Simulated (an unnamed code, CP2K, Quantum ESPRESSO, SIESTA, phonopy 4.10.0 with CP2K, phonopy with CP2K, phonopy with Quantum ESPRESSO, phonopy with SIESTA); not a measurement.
# InH (Pm-3m): phonons from several programs, part 3 of 3

Aim: the phonons of InH (Pm-3m) from the forces of several programs and bases.

Quantum ESPRESSO 7.5; DFT LDA, scalar-relativistic, plane waves, PseudoDojo norm-conserving pseudopotentials (first level; the others are named where they enter).

So far, highest frequency (cm⁻¹): step 5 (from forces to phonons, Quantum ESPRESSO LDA (own cell)) 281; step 8 (force constants by phonopy, SIESTA LDA DZ (own cell)) 441.

The structure was built from a prototype and need not be the compound's stable phase.

## (12) From forces to phonons, CP2K LDA DZVP-MOLOPT-SR-GTH (own cell)

Level of this step: DFT LDA, Gaussian and plane waves, DZVP-MOLOPT-SR-GTH basis, GTH pseudopotentials (phonopy 4.10.0 with CP2K).

phonons.py

```python
import numpy as np
import phonopy

ph = phonopy.load('phonopy_disp.yaml', produce_fc=False, is_nac=False)
f = np.load('forces.npy')
ph.forces = f - f.mean(axis=1, keepdims=True)
ph.produce_force_constants()
ph.symmetrize_force_constants()
ph.run_mesh([2, 2, 2], is_gamma_center=True)
for q, w, x in zip(ph.mesh.qpoints, ph.mesh.weights, ph.mesh.frequencies):
    print('q', np.round(q, 4), 'weight', w, 'THz', np.round(x, 3))
ph.run_mesh([15, 15, 15], is_gamma_center=True)
ph.run_thermal_properties(temperatures=[100, 300], cutoff_frequency=0.05)
for t, F, S, C in zip(*ph.thermal_properties.thermal_properties):
    print(f'T {t:.0f} K  F {F:.3f} kJ/mol  S {S:.3f} J/K/mol  Cv {C:.3f} J/K/mol')
```

The run is started by

```
$ python phonons.py
```

Log:

```text
q [0. 0. 0.] weight 1 THz [-19.243 -19.243 -19.243  -0.      0.      0.   ]
q [-0.5  0.   0. ] weight 3 THz [-17.79   -7.887  -7.887  -2.304  -2.304   3.406]
q [-0.5 -0.5  0. ] weight 3 THz [-20.957 -20.957  -2.287   3.696   3.696  18.828]
q [-0.5 -0.5 -0.5] weight 1 THz [-23.427 -23.427 -23.427   2.237   2.237   2.237]
T 100 K  F 0.810 kJ/mol  S 19.077 J/K/mol  Cv 16.649 J/K/mol
T 300 K  F -5.354 kJ/mol  S 39.454 J/K/mol  Cv 19.844 J/K/mol
```

Worked out from the results:

* share of modes beyond 3i cm⁻¹ on the dense interpolated mesh: 0.5866
* lowest frequency on the path: -781.4 cm⁻¹
* highest optical zone-centre mode (no LO-TO term): -641.9 cm⁻¹
* lowest optical zone-centre mode: -641.9 cm⁻¹
* lowest mode on the q mesh (acoustic ones at the zone centre apart): -781.4 cm⁻¹

No LO-TO term; unit eigenvectors of the mass-weighted matrix. Modes at Γ, with each element's share of the kinetic energy (negative means imaginary):

```
mode  frequency (cm⁻¹)  symmetry  In %  H %
   1            -641.9       T1u     1   99
   2            -641.9       T1u     1   99
   3            -641.9       T1u     1   99
   4               0.0       T1u    99    1
   5               0.0       T1u    99    1
   6               0.0       T1u    99    1
```

Frequencies (cm⁻¹) at each irreducible wavevector; negative means imaginary. Frequencies by wavevector:

```
 q (fractions)  star  mode 1  mode 2  mode 3  mode 4  mode 5  mode 6
         0 0 0     1  -641.9  -641.9  -641.9       0       0       0
      -0.5 0 0     3  -593.4  -263.1  -263.1  -76.84  -76.84   113.6
   -0.5 -0.5 0     3  -699.1  -699.1  -76.28   123.3   123.3     628
-0.5 -0.5 -0.5     1  -781.4  -781.4  -781.4   74.62   74.62   74.62
```

The thermal lines of the log leave the imaginary modes out and are not taken as results.

The highest mode goes from 281 cm⁻¹ in the first level to 628 cm⁻¹, in a cell 0.6 % larger, far more than the cell should explain.

## (13) The two compared: Quantum ESPRESSO LDA PseudoDojo 62 (own cell) and CP2K LDA DZVP-MOLOPT-SR-GTH 800 (own cell)

Modes are paired by rank here, not by symmetry.

Worked out from the results:

```yaml
root_mean_square_difference: 241.6 cm⁻¹
largest_difference: 499.2 cm⁻¹
root_mean_square_difference_on_the_path: 203.3 cm⁻¹
largest_difference_on_the_path: 499.2 cm⁻¹
```

The 12 of 21 modes that differ most. Frequencies side by side:

```
q (reciprocal lattice)  mode  Quantum ESPRESSO LDA PseudoDojo 62 (own cell) (cm⁻¹)  CP2K LDA DZVP-MOLOPT-SR-GTH 800 (own cell) (cm⁻¹)
                 0 0 0     1                                                -513.7                                             -641.9
                 0 0 0     2                                                -513.7                                             -641.9
                 0 0 0     3                                                -513.7                                             -641.9
              -0.5 0 0     1                                                -210.7                                             -593.4
              -0.5 0 0     2                                                -184.6                                             -263.1
              -0.5 0 0     3                                                -184.6                                             -263.1
           -0.5 -0.5 0     1                                                -428.6                                             -699.1
           -0.5 -0.5 0     2                                                -428.6                                             -699.1
           -0.5 -0.5 0     6                                                 281.1                                                628
        -0.5 -0.5 -0.5     1                                                -282.2                                             -781.4
        -0.5 -0.5 -0.5     2                                                -282.2                                             -781.4
        -0.5 -0.5 -0.5     3                                                -282.2                                             -781.4
```

Lines: Quantum ESPRESSO LDA PseudoDojo 62 (own cell). The phonon branches at the labelled points (cm⁻¹):

```
  point  branch 1  branch 2  branch 3  branch 4  branch 5  branch 6
      Γ      -514      -514      -514         0         0         0
halfway      -394      -387      -387       -35       -35       102
      X      -211      -185      -185       -66       -66       139
halfway      -338      -330       -68        71       130       150
      M      -428      -428       -69       119       119       281
halfway      -365      -362      -255       -38        83        94
      Γ      -514      -514      -514         0         0         0
halfway      -307      -307      -304        72        82        82
      R      -282      -282      -282       102       102       102
halfway      -351      -235      -233        61        64       122
      X      -211      -185      -185       -66       -66       139
      R      -282      -282      -282       102       102       102
halfway      -363      -363       -18        52       111       111
      M      -428      -428       -69       119       119       281
```

The same for CP2K LDA DZVP-MOLOPT-SR-GTH 800 (own cell):

```
point  branch 1  branch 2  branch 3  branch 4  branch 5  branch 6
    Γ      -642      -642      -642         0         0         0
    X      -593      -263      -263       -77       -77       114
    M      -699      -699       -76       123       123       628
    Γ      -642      -642      -642         0         0         0
    R      -781      -781      -781        75        75        75
    X      -593      -263      -263       -77       -77       114
    R      -781      -781      -781        75        75        75
    M      -699      -699       -76       123       123       628
```

The first set of phonon branches as a text plot (rows in cm⁻¹):

```
    599 |
    540 |
    481 |
    423 |
    364 |
    305 |              *                                        *
    246 |            ** **                                     *
    188 |           *     *                                   *
    129 |   *****************               *********************
     70 |  *       ***      ****     ********   ******     ***
     11 |**                 *   ******                *
    -47 |  ****************  ***                       ***   ****
   -106 |         *        *
   -165 |       **          *                          ***  *
   -223 |      ****                                ******* *
   -282 |     *   **                    ***********       **
   -341 |    *      *      ***         *         ******     **
   -400 |   *        ******  **      **                       ***
   -458 |  *                   **   *
   -517 |**                      ***
   -576 |
   -635 |
   -693 |
   -752 |
         Γ      X      M          Γ            R         R      M
```

Differences on the mesh leave out the acoustic modes at Γ and count each listed wavevector once.

The largest difference on the solved modes is 499.2 cm⁻¹, 97 % of the first level's largest frequency in size, between 282i and 781i cm⁻¹ as paired by rank.

## (14) All levels side by side

Results are set side by side.

No LO-TO term in any row. Ladder, by row:

```
                                        level  volume (Å³/atom)  highest (cm⁻¹)  mean of the real modes (cm⁻¹)  deepest imaginary point, path included (cm⁻¹; 0: none)  zero-point energy (eV/cell)  supercell
Quantum ESPRESSO LDA PseudoDojo 62 (own cell)             14.22           281.1                           93.9                                                  -513.7                            –      2x2x2
                     SIESTA LDA DZ (own cell)             14.14           441.3                          147.4                                                  -372.5                            –      2x2x2
   CP2K LDA DZVP-MOLOPT-SR-GTH 800 (own cell)             14.31           628.1                          115.3                                                  -781.4                            –      2x2x2
```

The highest mode spans 281.1 to 628.1 cm⁻¹ over the rows.

## (15) What came out

| Item | Value |
| --- | --- |
| space group after relaxation | Pm-3m |
| highest optical zone-centre mode (no LO-TO term) (first level) | -513.7 cm⁻¹ |
| lowest mode on the q mesh (acoustic ones at the zone centre apart) (first level) | -513.7 cm⁻¹ |
| highest frequency, Quantum ESPRESSO LDA PseudoDojo 62 (own cell) | 281.1 cm⁻¹ |
| highest frequency, SIESTA LDA DZ (own cell) | 441.3 cm⁻¹ |
| highest frequency, CP2K LDA DZVP-MOLOPT-SR-GTH 800 (own cell) | 628.1 cm⁻¹ |

In words: Each in its own relaxed cell, SIESTA LDA DZ misses Quantum ESPRESSO LDA PseudoDojo 62 by 34 %, and CP2K LDA DZVP-MOLOPT-SR-GTH 800, the farthest, misses it by 47 % of its largest frequency in size (root mean square). With Quantum ESPRESSO LDA, InH is unstable, with a mode at 514i cm⁻¹, and its spectrum reaches 281 cm⁻¹. SIESTA LDA DZ (own cell) and CP2K LDA DZVP-MOLOPT-SR-GTH 800 (own cell) stand 71 % apart by the same measure. Imaginary modes count as negative numbers here; near zero a small change of the force constants moves a frequency far, so these shares overstate differences in soft modes and another measure could rank the levels otherwise. The levels ran on unlike k meshes (2×2×2 and 6×6×6), which enters the differences in a metal. Where modes are paired by rank, a crossing of modes can hide larger changes than these shares show. These are harmonic frequencies at zero temperature: anharmonic shifts and linewidths and thermal expansion are left out. In a metal the frequencies hang on the k mesh and the smearing, most of all near Kohn anomalies. The unnamed code's run uses PAW files made for PBE under another functional. The q mesh stands for a supercell only 6.1 Å across, so branches between the solved wavevectors are rough. The structure is a hypothetical one, built on a prototype. The electrons are smeared by 0.0999611 and 0.1 eV in the forces, which acts like an electron temperature; in a metal or semimetal, modes can move by several per cent with it and with the k mesh.

Wall times in the study that this comes from, which may hold more runs than are used here (LDA, InH), all on 4 threads of AMD EPYC 7B13 (Zen 3), shared host:

| program | run | atoms | k-mesh | cutoff | basis | supercell | wall time |
| --- | --- | --- | --- | --- | --- | --- | --- |
| unnamed code | SCF | 2 | 6×6×6 | 420 eV | – | – | 1.5 s |

[Host names and launcher messages were left out of these logs when they were recorded.]

[Logs are printed without paths, hosts, clocks, repeated set-up lines and the standing remarks that a program may print on its own settings, such as how far it seeks lower states.]

[Hosts, paths, dates, database ids (printed as entryN), source tags and the programs' standing remarks are cut or masked in the printed files.]
